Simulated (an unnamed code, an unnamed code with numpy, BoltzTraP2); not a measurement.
# CsKF2 (invented, alpha-NaFeO2 type): band edges, effective masses and transport, part 2 of 2

Aim: where do the bands of CsKF2 (invented, alpha-NaFeO2 type) have their extrema, how heavy are electrons and holes, and what Seebeck coefficient follows?

unnamed code; DFT PBE, scalar-relativistic, plane waves, PAW.

So far, gap on the ground-state mesh (eV): step 2 (a first look on a coarse mesh) 5.55; step 3 (rough relaxation) 5.63; step 5 (tight relaxation) 5.63; step 6 (band mesh and path) 5.63. The relaxed cell has a = 4.070, c = 20.126 Å (conventional setting).

## 9. Effective masses

Central differences along 13 directions give the curvature at each extremum. Two step lengths are used, which the caption names.

File input.yaml:

```yaml
crystal:
  lattice:
    - [2.0350709068, 1.1749487358, 6.7087737481]
    - [-2.0350709068, 1.1749487358, 6.7087737481]
    - [0.0, -2.3498974717, 6.7087737481]
  atoms:
    - { symbol: K, position: [1.0, 0.0, 0.0] }
    - { symbol: Cs, position: [0.5, 0.5, 0.5] }
    - { symbol: F, position: [0.2590858257, 0.2590858257, 0.2590858257] }
    - { symbol: F, position: [0.7409141743, 0.7409141743, 0.7409141743] }
kpoints:
  mp_grid: { grid: [9, 9, 9] }
hamiltonian:
  xc: pbe
scf:
  occupations: { method: gaussian, width: 0.01 }
  n_extra_bands: 10
output:
  eigenvalues: true
  eigenstates:
    kpoints:
      - [0.0, 0.0, 0.0]
      - [0.002591133, -0.002591133, 0.0]
      - [0.001495991, 0.001495991, -0.002991982]
      - [0.008541876, 0.008541876, 0.008541876]
      - [0.002890033, -0.000774382, -0.002115651]
      - [0.000774382, -0.002890033, 0.002115651]
      - [0.007872226, 0.004207811, 0.006040018]
      - [-0.004207811, -0.007872226, -0.006040018]
      [... 204 more points cut here ...]
checkpoint:
  read: start.run
  write: ck
  compress: false
  write_wavefunctions: false
  write_every: 100000
```

The run is started by

```sh
dft run input.yaml --threads 2 --pin off --max-ram 5120MiB --backend cpu --events-out ev --progress --plain --runs-dir out
```

Wall time 10 s (2 threads of Intel Xeon Platinum 8488C (Sapphire Rapids), shared host); peak memory 0.56 GiB.

This step gave:

| Quantity | Value |
| --- | --- |
| gap | 5.623 eV |
| least direct gap at the extrema | 5.668 eV |

Principal masses from central differences at 0.008 and 0.03 1/Å; none where several bands meet, where no mass tensor could be fitted or where the gap at the point is too small for a parabola. Band extrema:

| band | point | k1 | k2 | k3 | valleys in the zone | degeneracy | E - E_VBM (eV) | direct gap there (eV) | m1 (m_e) | m2 (m_e) | m3 (m_e) | DOS mass of one valley (m_e) | conductivity mass (m_e) | non-parabolicity (1/eV) |
| --- | --- | --- | --- | --- | --- | --- | --- | --- | --- | --- | --- | --- | --- | --- |
| conduction | Γ | 0 | 0 | 0 | 1 | 1 | 5.623 | 5.668 | 0.444 | 0.444 | 0.515 | 0.467 | 0.466 | - |
| conduction | F | 0 | -0.5 | -0.5 | 3 | 1 | 6.284 | 6.284 | 0.446 | 0.903 | 1.54 | 0.852 | 0.75 | - |
| valence | F | 0 | -0.5 | -0.5 | 3 | 1 | 0 | 6.284 | 2.47 | 4.22 | 6.22 | 4.02 | 3.74 | - |
| valence | (0.02,0.02,0.42) | 0.0187 | 0.0187 | 0.4175 | 6 | 1 | -0.0029 | 6.682 | 3.78 | 13 | 13.4 | 8.69 | 7.21 | - |

Cartesian directions of the cell. Directional masses, by row:

| band | point | branch from the edge | offset from the edge (eV) | m along 100 (m_e) | m along 010 (m_e) | m along 001 (m_e) | m along 110 (m_e) | m along 101 (m_e) | m along 011 (m_e) | m along 111 (m_e) |
| --- | --- | --- | --- | --- | --- | --- | --- | --- | --- | --- |
| conduction | Γ | 1 | 0 | 0.444 | 0.444 | 0.514 | 0.444 | 0.477 | 0.477 | 0.466 |
| conduction | F | 1 | 0 | 0.753 | 0.518 | 1.36 | 0.904 | 1.14 | 0.802 | 1.22 |
| valence | F | 1 | 0 | 4.34 | 5.44 | 2.54 | 4.09 | 3.72 | 3.82 | 3.99 |
| valence | F | 2 | 0.0523 | 4.17 | 10.1 | - | 3.4 | 40.2 | - | 8.63 |
| valence | F | 3 | 0.0713 | 4.59 | 2.93 | 6.3 | 6.5 | 15 | 5.42 | 26.2 |
| valence | (0.02,0.02,0.42) | 1 | 0 | 13.6 | 6.29 | 5.37 | 8.53 | 7.68 | 12.6 | 13.6 |

The refined gap is 5.623 eV, 5 meV under the value on the ground-state mesh, which misses an extremum. Spin–orbit coupling is left out, and with these heavy atoms it can move the edges and change the masses.

## 10. Boltzmann transport at constant relaxation time

The bands are interpolated by star functions and summed on a fine mesh. With rigid bands and one relaxation time τ, the Seebeck coefficient is free of τ and the conductivities scale with it.

This step: DFT PBE, scalar-relativistic, plane waves, PAW (unnamed code with numpy post-processing).

This step gave:

* hole density-of-states mass at 300 K: 40.3 m_e, all valleys
* electron density-of-states mass at 300 K: 0.468 m_e, all valleys; rough where light
* gap used: 5.623 eV

Rigid bands, constant relaxation time; rows that the mesh does not resolve are left out; y agrees with x. Transport, by row, the first 40 of 48 rows:

| T (K) | doping (cm^-3, + holes) | mu - E_VBM (eV) | S x (uV/K) | S z (uV/K) | sigma/tau x (1/(Ω m s)) | sigma/tau z (1/(Ω m s)) | kappa_e/tau x (W/(m K s)) | kappa_e/tau z (W/(m K s)) | S² sigma/tau x (W/(m K² s)) | S² sigma/tau z (W/(m K² s)) | R_H, B along z (cm³/C) | Lorenz number (1e-8 V²/K²) | conductivity mass (m_e) | minority/majority carriers | mean S with tau ~ 1/DOS (uV/K) |
| --- | --- | --- | --- | --- | --- | --- | --- | --- | --- | --- | --- | --- | --- | --- | --- |
| 300 | -1.00e21 | 6.284 | -26 | -18.1 | 4.94e19 | 3.72e19 | 3.88e14 | 2.80e14 | 3.33e10 | 1.22e10 | -0.0062 | 2.59 | 0.622 | 1.80e-105 | 36.9 |
| 300 | -3.00e20 | 5.951 | -32.6 | -31.5 | 1.69e19 | 1.42e19 | 1.21e14 | 1.01e14 | 1.80e10 | 1.41e10 | -0.0208 | 2.39 | 0.529 | 2.30e-99 | -17.5 |
| 300 | -1.00e20 | 5.783 | -65.2 | -64.5 | 5.97e18 | 5.09e18 | 4.07e13 | 3.46e13 | 2.54e10 | 2.12e10 | -0.0624 | 2.27 | 0.496 | 4.60e-96 | -42.4 |
| 300 | -3.00e19 | 5.689 | -128.3 | -127.7 | 1.83e18 | 1.57e18 | 1.14e13 | 9.76e12 | 3.02e10 | 2.57e10 | -0.208 | 2.07 | 0.484 | 5.80e-94 | -93.9 |
| 300 | -1.00e19 | 5.64 | -206.3 | -206.1 | 6.17e17 | 5.30e17 | 3.61e12 | 3.08e12 | 2.63e10 | 2.25e10 | -0.625 | 1.95 | 0.479 | 1.20e-92 | -164.6 |
| 300 | -3.00e18 | 5.601 | -303.4 | -303.3 | 1.86e17 | 1.60e17 | 1.05e12 | 9.01e11 | 1.71e10 | 1.47e10 | -2.08 | 1.89 | 0.477 | 1.70e-91 | -257.8 |
| 300 | -1.00e18 | 5.571 | -396 | -396 | 6.21e16 | 5.33e16 | 3.49e11 | 2.98e11 | 9.73e9 | 8.36e9 | -6.25 | 1.87 | 0.476 | 1.70e-90 | -349.2 |
| 300 | -1.00e17 | 5.51 | -593.5 | -593.6 | 6.21e15 | 5.33e15 | 3.47e10 | 2.96e10 | 2.19e9 | 1.88e9 | -62.5 | 1.86 | 0.476 | 1.80e-88 | -546 |
| 300 | 1.00e17 | 0.2862 | 1151 | 1140 | 2.23e14 | 2.24e14 | 9.46e8 | 9.47e8 | 2.96e8 | 2.91e8 | -4.9 | 1.41 | 12.6 | 1.80e-88 | - |
| 300 | 1.00e18 | 0.2267 | 952.5 | 941.6 | 2.23e15 | 2.24e15 | 9.46e9 | 9.47e9 | 2.02e9 | 1.98e9 | -0.49 | 1.41 | 12.6 | 1.80e-90 | 955.4 |
| 300 | 3.00e18 | 0.1983 | 857.8 | 846.9 | 6.69e15 | 6.71e15 | 2.84e10 | 2.84e10 | 4.93e9 | 4.81e9 | -0.164 | 1.41 | 12.6 | 2.00e-91 | 860.7 |
| 300 | 1.00e19 | 0.1671 | 754.1 | 743.1 | 2.23e16 | 2.24e16 | 9.46e10 | 9.47e10 | 1.27e10 | 1.23e10 | -0.0491 | 1.41 | 12.6 | 1.80e-92 | 757 |
| 300 | 3.00e19 | 0.1387 | 659.4 | 648.5 | 6.69e16 | 6.71e16 | 2.84e11 | 2.84e11 | 2.91e10 | 2.82e10 | -0.0164 | 1.41 | 12.6 | 2.00e-93 | 662.4 |
| 300 | 1.00e20 | 0.1075 | 555.7 | 544.8 | 2.23e17 | 2.23e17 | 9.47e11 | 9.47e11 | 6.89e10 | 6.63e10 | -0.00497 | 1.41 | 12.6 | 1.80e-94 | 558.8 |
| 300 | 3.00e20 | 0.0788 | 461.2 | 450.4 | 6.68e17 | 6.68e17 | 2.84e12 | 2.84e12 | 1.42e11 | 1.36e11 | -0.0017 | 1.42 | 12.7 | 1.90e-95 | 464.8 |
| 300 | 1.00e21 | 0.0467 | 357.9 | 347.6 | 2.22e18 | 2.21e18 | 9.50e12 | 9.45e12 | 2.84e11 | 2.67e11 | -5.54e-4 | 1.43 | 12.7 | 1.70e-96 | 363.3 |
| 600 | -1.00e21 | 6.26 | -54.2 | -35.9 | 4.92e19 | 3.61e19 | 8.33e14 | 5.35e14 | 1.44e11 | 4.64e10 | -0.00618 | 2.73 | 0.629 | 3.90e-52 | 28.6 |
| 600 | -3.00e20 | 5.944 | -64.8 | -62.2 | 1.67e19 | 1.40e19 | 2.32e14 | 1.89e14 | 7.03e10 | 5.40e10 | -0.0208 | 2.29 | 0.534 | 5.90e-49 | -36 |
| 600 | -1.00e20 | 5.769 | -119.3 | -117.9 | 5.88e18 | 5.00e18 | 7.37e13 | 6.18e13 | 8.37e10 | 6.94e10 | -0.0625 | 2.08 | 0.504 | 5.10e-47 | -83.4 |
| 600 | -3.00e19 | 5.659 | -203.5 | -202.4 | 1.80e18 | 1.54e18 | 2.09e13 | 1.77e13 | 7.46e10 | 6.30e10 | -0.208 | 1.93 | 0.493 | 1.50e-45 | -160.6 |
| 600 | -1.00e19 | 5.587 | -291.7 | -290.6 | 6.04e17 | 5.17e17 | 6.82e12 | 5.75e12 | 5.14e10 | 4.36e10 | -0.625 | 1.87 | 0.49 | 1.70e-44 | -245.4 |
| 600 | -3.00e18 | 5.52 | -393 | -392 | 1.82e17 | 1.56e17 | 2.03e12 | 1.71e12 | 2.81e10 | 2.39e10 | -2.08 | 1.85 | 0.489 | 2.10e-43 | -345.4 |
| 600 | -1.00e18 | 5.461 | -486.9 | -486 | 6.06e16 | 5.19e16 | 6.73e11 | 5.68e11 | 1.44e10 | 1.22e10 | -6.25 | 1.84 | 0.488 | 2.00e-42 | -438.9 |
| 600 | -1.00e17 | 5.342 | -685 | -684.1 | 6.06e15 | 5.19e15 | 6.72e10 | 5.68e10 | 2.85e9 | 2.43e9 | -62.5 | 1.84 | 0.488 | 2.00e-40 | -636.8 |
| 600 | 1.00e17 | 0.6157 | 1186 | 1182 | 2.07e14 | 1.95e14 | 9.79e8 | 9.68e8 | 2.91e8 | 2.72e8 | 12.9 | 0.801 | 13.9 | 2.00e-40 | - |
| 600 | 1.00e18 | 0.4966 | 987.9 | 983.4 | 2.07e15 | 1.95e15 | 9.79e9 | 9.68e9 | 2.02e9 | 1.89e9 | 1.29 | 0.801 | 13.9 | 2.00e-42 | 1021 |
| 600 | 3.00e18 | 0.4398 | 893.3 | 888.8 | 6.21e15 | 5.85e15 | 2.94e10 | 2.90e10 | 4.95e9 | 4.62e9 | 0.431 | 0.801 | 13.9 | 2.20e-43 | 926.6 |
| 600 | 1.00e19 | 0.3775 | 789.5 | 785 | 2.07e16 | 1.95e16 | 9.79e10 | 9.68e10 | 1.29e10 | 1.20e10 | 0.129 | 0.801 | 13.9 | 2.00e-44 | 822.9 |
| 600 | 3.00e19 | 0.3207 | 694.8 | 690.3 | 6.21e16 | 5.85e16 | 2.94e11 | 2.90e11 | 3.00e10 | 2.79e10 | 0.0431 | 0.801 | 13.9 | 2.20e-45 | 728.2 |
| 600 | 1.00e20 | 0.2584 | 591 | 586.6 | 2.07e17 | 1.95e17 | 9.79e11 | 9.68e11 | 7.23e10 | 6.70e10 | 0.013 | 0.801 | 13.9 | 2.00e-46 | 624.5 |
| 600 | 3.00e20 | 0.2012 | 496.3 | 491.8 | 6.20e17 | 5.84e17 | 2.94e12 | 2.90e12 | 1.53e11 | 1.41e11 | 0.00437 | 0.802 | 13.9 | 2.20e-47 | 529.8 |
| 600 | 1.00e21 | 0.1379 | 392.1 | 387.8 | 2.06e18 | 1.94e18 | 9.79e12 | 9.67e12 | 3.17e11 | 2.92e11 | 0.00135 | 0.803 | 13.9 | 2.00e-48 | 426 |
| 900 | -1.00e21 | 6.229 | -83.6 | -53 | 4.87e19 | 3.43e19 | 1.28e15 | 7.21e14 | 3.40e11 | 9.62e10 | -0.00615 | 2.78 | 0.642 | 2.90e-34 | 17.7 |
| 900 | -3.00e20 | 5.929 | -98.8 | -91.3 | 1.65e19 | 1.36e19 | 3.57e14 | 2.62e14 | 1.61e11 | 1.13e11 | -0.0208 | 2.33 | 0.545 | 4.60e-32 | -52.7 |
| 900 | -1.00e20 | 5.745 | -162.6 | -158.8 | 5.77e18 | 4.86e18 | 1.09e14 | 8.55e13 | 1.53e11 | 1.23e11 | -0.0625 | 2.05 | 0.516 | 1.50e-30 | -116.9 |
| 900 | -3.00e19 | 5.612 | -254 | -251 | 1.76e18 | 1.49e18 | 3.11e13 | 2.49e13 | 1.14e11 | 9.41e10 | -0.208 | 1.93 | 0.506 | 2.70e-29 | -205.1 |
| 900 | -1.00e19 | 5.515 | -344.8 | -342.1 | 5.90e17 | 5.01e17 | 1.02e13 | 8.21e12 | 7.02e10 | 5.86e10 | -0.625 | 1.89 | 0.503 | 2.90e-28 | -294.4 |
| 900 | -3.00e18 | 5.417 | -447.2 | -444.5 | 1.78e17 | 1.51e17 | 3.05e12 | 2.45e12 | 3.55e10 | 2.98e10 | -2.08 | 1.88 | 0.501 | 3.40e-27 | -396.2 |
| 900 | -1.00e18 | 5.331 | -541.4 | -538.8 | 5.92e16 | 5.03e16 | 1.01e12 | 8.16e11 | 1.74e10 | 1.46e10 | -6.25 | 1.87 | 0.501 | 3.10e-26 | -490.3 |
| 900 | -1.00e17 | 5.152 | -739.7 | -737.1 | 5.92e15 | 5.03e15 | 1.01e11 | 8.16e10 | 3.24e9 | 2.73e9 | -62.5 | 1.87 | 0.501 | 3.10e-24 | -688.5 |

Mean of the diagonal. Seebeck coefficient against p-type doping:

| p-type doping (cm^-3) | 300 K (μV/K) | 600 K (μV/K) | 900 K (μV/K) |
| --- | --- | --- | --- |
| 1.0e17 | 1147 | 1185 | 1191 |
| 1.0e18 | 949 | 986 | 993 |
| 3.0e18 | 854 | 892 | 898 |
| 1.0e19 | 750 | 788 | 794 |
| 3.0e19 | 656 | 693 | 700 |
| 1.0e20 | 552 | 590 | 596 |
| 3.0e20 | 458 | 495 | 501 |
| 1.0e21 | 354 | 391 | 397 |

The density of states has structure finer than the step of the table below, so its rows give means over 0.25 eV, whole bins alone (the curve runs from -1.5 to 7.1 eV). Peaks (eV: height): -0.580: 17.5, -0.380: 34.6, -0.060: 41.0.

Density of states against energy, zero at the valence-band maximum; means over each step:

| energy (eV) | density of states (states/eV/cell) |
| --- | --- |
| -1.00 | 0 |
| -0.75 | 0.784 |
| -0.50 | 17.3 |
| -0.25 | 14.5 |
| 0.00 | 15.4 |
| 0.25 | 0 |
| 0.50 | 0 |
| 0.75 | 0 |
| 1.00 | 0 |
| 1.25 | 0 |
| 1.50 | 0 |
| 1.75 | 0 |
| 2.00 | 0 |
| 2.25 | 0 |
| 2.50 | 0 |
| 2.75 | 0 |
| 3.00 | 0 |
| 3.25 | 0 |
| 3.50 | 0 |
| 3.75 | 0 |
| 4.00 | 0 |
| 4.25 | 0 |
| 4.50 | 0 |
| 4.75 | 0 |
| 5.00 | 0 |
| 5.25 | 0 |
| 5.50 | 0.00103 |
| 5.75 | 0.0747 |
| 6.00 | 0.153 |
| 6.25 | 0.354 |
| 6.50 | 1.25 |
| 6.75 | 1.84 |

Settings: bands on 18×18×18 points, 3243 star functions (5 a point), sums on 120×120×120; no shift of the gap.

The thermal density-of-states mass of electrons, 0.47 mₑ, agrees with 0.47 mₑ from the curvature and the valley count.

## 11. BoltzTraP2

BoltzTraP2 reads the same dense bands, as an independent check.

This step: DFT PBE, scalar-relativistic, plane waves, PAW; rigid bands, constant relaxation time (BoltzTraP2 26.3.1).

The run is started by

```sh
btp2 -vv -n 2 interpolate -m 10 -e -0.17 -E 0.17 boltztrap.boltztrap
btp2 -vv -n 2 integrate interpolation.bt2 300:801:250
```

Elapsed: 10 s, on 2 threads; peak memory 0.98 GiB; 14 s of CPU time.

Resolved: 1.6 or more steps of the interpolation mesh to the thermal or Fermi wavevector, and some 400 points in the thermal shell; interpolated between the rows of .condtens and .halltens to the stated doping; y agrees with x. Transport, by row:

| T (K) | doping (cm^-3, + holes) | mu - E_VBM (eV) | S x (uV/K) | S z (uV/K) | sigma/tau x (1/(Ω m s)) | sigma/tau z (1/(Ω m s)) | kappa_e/tau x (W/(m K s)) | kappa_e/tau z (W/(m K s)) | R_H xyz, B along z (cm³/C) | resolved by the mesh |
| --- | --- | --- | --- | --- | --- | --- | --- | --- | --- | --- |
| 300 | -1.00e21 | 6.284 | -26 | -18 | 4.93e19 | 3.72e19 | 3.90e14 | 2.79e14 | -0.00621 | yes |
| 300 | -3.00e20 | 5.951 | -33.2 | -31.1 | 1.69e19 | 1.43e19 | 1.22e14 | 1.01e14 | -0.0208 | yes |
| 300 | -1.00e20 | 5.783 | -65.5 | -64.5 | 5.95e18 | 5.11e18 | 4.08e13 | 3.45e13 | -0.0626 | yes |
| 300 | -3.00e19 | 5.689 | -128.2 | -128.5 | 1.82e18 | 1.58e18 | 1.14e13 | 9.69e12 | -0.209 | yes |
| 300 | -1.00e19 | 5.639 | -204.7 | -207.4 | 6.15e17 | 5.24e17 | 3.65e12 | 3.05e12 | -0.627 | yes |
| 300 | -1.00e18 | 5.57 | -393.3 | -398.7 | 6.21e16 | 5.20e16 | 3.54e11 | 2.90e11 | -6.25 | yes |
| 300 | 1.00e18 | 0.2271 | 951.8 | 940.7 | 2.22e15 | 2.22e15 | 9.46e9 | 9.47e9 | -0.487 | yes |
| 300 | 1.00e19 | 0.1675 | 753.5 | 742.4 | 2.22e16 | 2.22e16 | 9.51e10 | 9.52e10 | -0.0489 | yes |
| 300 | 3.00e19 | 0.1391 | 658.9 | 647.8 | 6.66e16 | 6.67e16 | 2.86e11 | 2.86e11 | -0.0163 | yes |
| 300 | 1.00e20 | 0.1079 | 555.2 | 544.2 | 2.22e17 | 2.22e17 | 9.53e11 | 9.53e11 | -0.00496 | yes |
| 300 | 3.00e20 | 0.0792 | 460.7 | 449.8 | 6.64e17 | 6.64e17 | 2.86e12 | 2.86e12 | -0.0017 | yes |
| 300 | 1.00e21 | 0.047 | 357.5 | 347.1 | 2.21e18 | 2.19e18 | 9.55e12 | 9.50e12 | -5.56e-4 | yes |
| 550 | -1.00e21 | 6.264 | -49.4 | -32.9 | 4.92e19 | 3.63e19 | 7.55e14 | 4.96e14 | -0.00618 | yes |
| 550 | -3.00e20 | 5.945 | -59.3 | -56.9 | 1.68e19 | 1.40e19 | 2.14e14 | 1.75e14 | -0.0208 | yes |
| 550 | -1.00e20 | 5.772 | -111.6 | -109.7 | 5.89e18 | 5.02e18 | 6.84e13 | 5.76e13 | -0.0625 | yes |
| 550 | -3.00e19 | 5.665 | -193.3 | -192.4 | 1.80e18 | 1.54e18 | 1.94e13 | 1.63e13 | -0.209 | yes |
| 550 | -1.00e19 | 5.597 | -280.2 | -280.3 | 6.05e17 | 5.17e17 | 6.33e12 | 5.29e12 | -0.627 | yes |
| 550 | -1.00e18 | 5.481 | -474.7 | -475.5 | 6.07e16 | 5.18e16 | 6.25e11 | 5.20e11 | -6.26 | yes |
| 550 | 1.00e18 | 0.4511 | 985.6 | 980.3 | 2.09e15 | 1.98e15 | 9.88e9 | 9.68e9 | 1.04 | yes |
| 550 | 1.00e19 | 0.3419 | 787.3 | 782 | 2.09e16 | 1.98e16 | 9.94e10 | 9.75e10 | 0.104 | yes |
| 550 | 3.00e19 | 0.2898 | 692.6 | 687.3 | 6.28e16 | 5.94e16 | 2.99e11 | 2.93e11 | 0.0347 | yes |
| 550 | 1.00e20 | 0.2327 | 588.8 | 583.5 | 2.09e17 | 1.98e17 | 9.95e11 | 9.77e11 | 0.0105 | yes |
| 550 | 3.00e20 | 0.1803 | 494.1 | 488.8 | 6.28e17 | 5.94e17 | 2.99e12 | 2.93e12 | 0.00352 | yes |
| 550 | 1.00e21 | 0.1222 | 390 | 384.8 | 2.09e18 | 1.97e18 | 9.95e12 | 9.75e12 | 0.0011 | yes |
| 800 | -1.00e21 | 6.24 | -73.9 | -47.4 | 4.89e19 | 3.49e19 | 1.14e15 | 6.68e14 | -0.00616 | yes |
| 800 | -3.00e20 | 5.935 | -86.9 | -81.6 | 1.66e19 | 1.37e19 | 3.12e14 | 2.39e14 | -0.0208 | yes |
| 800 | -1.00e20 | 5.754 | -149 | -146 | 5.81e18 | 4.91e18 | 9.59e13 | 7.79e13 | -0.0625 | yes |
| 800 | -3.00e19 | 5.629 | -238.7 | -236.5 | 1.77e18 | 1.51e18 | 2.75e13 | 2.25e13 | -0.209 | yes |
| 800 | -1.00e19 | 5.54 | -328.8 | -327.1 | 5.94e17 | 5.06e17 | 9.02e12 | 7.39e12 | -0.626 | yes |
| 800 | -1.00e18 | 5.376 | -525 | -523.6 | 5.96e16 | 5.07e16 | 8.92e11 | 7.32e11 | -6.26 | yes |
| 800 | 1.00e18 | 0.6818 | 992 | 990 | 1.93e15 | 1.80e15 | 9.29e9 | 9.48e9 | 2.15 | yes |
| 800 | 1.00e19 | 0.5231 | 793.6 | 791.7 | 1.93e16 | 1.80e16 | 9.33e10 | 9.52e10 | 0.214 | yes |
| 800 | 3.00e19 | 0.4473 | 698.9 | 697 | 5.78e16 | 5.38e16 | 2.80e11 | 2.85e11 | 0.0715 | yes |
| 800 | 1.00e20 | 0.3642 | 595.1 | 593.2 | 1.93e17 | 1.79e17 | 9.33e11 | 9.52e11 | 0.0215 | yes |
| 800 | 3.00e20 | 0.2881 | 500.3 | 498.4 | 5.78e17 | 5.38e17 | 2.80e12 | 2.86e12 | 0.00721 | yes |
| 800 | 1.00e21 | 0.2039 | 396 | 394.1 | 1.92e18 | 1.79e18 | 9.33e12 | 9.52e12 | 0.00221 | yes |

Where its mesh resolves the carriers it lies within 1 µV/K of the own sums, in the mean over directions.

## 12. Results

```
gap                                                      : 5.623 eV, indirect
valence-band maximum                                     : F
conduction-band minimum                                  : Γ
electron masses (mₑ)                                     : 0.444, 0.444, 0.515
hole masses (mₑ)                                         : 2.47, 4.22, 6.22
hole valleys                                             : 3
Seebeck coefficient at 300 K, n-type 1e19 cm⁻³ (x, y, z) : -206, -206, -206 µV/K
Seebeck coefficient at 300 K, p-type 1e19 cm⁻³ (x, y, z) : 754, 754, 743 µV/K
```

CsKF2 (invented, alpha-NaFeO2 type) has an indirect gap of 5.62 eV at this level, from F to Γ, with conductivity masses of 0.47 mₑ (from the curvature) for electrons and 3.7 mₑ for holes. At 1e20 cm⁻³ and 300 K the power factor over τ is larger for holes, by a factor of 2.8; equal relaxation times are assumed, which favours heavy bands. BoltzTraP2 and the finer own interpolation differ by 1 µV/K in the median over 12 shared points, 1 at most. Between 1e17 and 1e18 cm⁻³ the Seebeck coefficient of holes falls by 198 µV/K, the (k/e) ln 10 = 198 µV/K a decade of a non-degenerate gas. At 300 K and 1e18 cm⁻³ the holes give a Lorenz number of 1.41e-8 V²/K², against 1.86e-8 for one parabolic band: bands that are flat along one direction or narrow against kT pull it down (1.49e-8 in two dimensions). Holes this heavy tend to trap themselves as small polarons, for which band transport fails. Holes in wide-gap halides tend to trap themselves and hop, and such crystals are hard to dope, so the p-type rows are formal. Semilocal functionals usually give gaps that are too small, and light masses that are too light along with them. Spin–orbit coupling is left out, which can shift and split bands of the heavier elements. The structure was built on a prototype and is not known to exist; its stability against other structures was not tested. Heavy hole masses rest on level differences of a few meV, which the changing plane-wave count disturbs at this cutoff; they can be off by a quarter.

[Launcher and loader lines and one remark on files are left out of these logs.]

[Logs are printed without paths, hosts, clocks, repeated set-up lines and the standing remarks that a program may print on its own settings, such as how far it seeks lower states.]

[Hosts, paths, dates, database ids (printed as entryN), source tags and the programs' standing remarks are cut or masked in the printed files.]
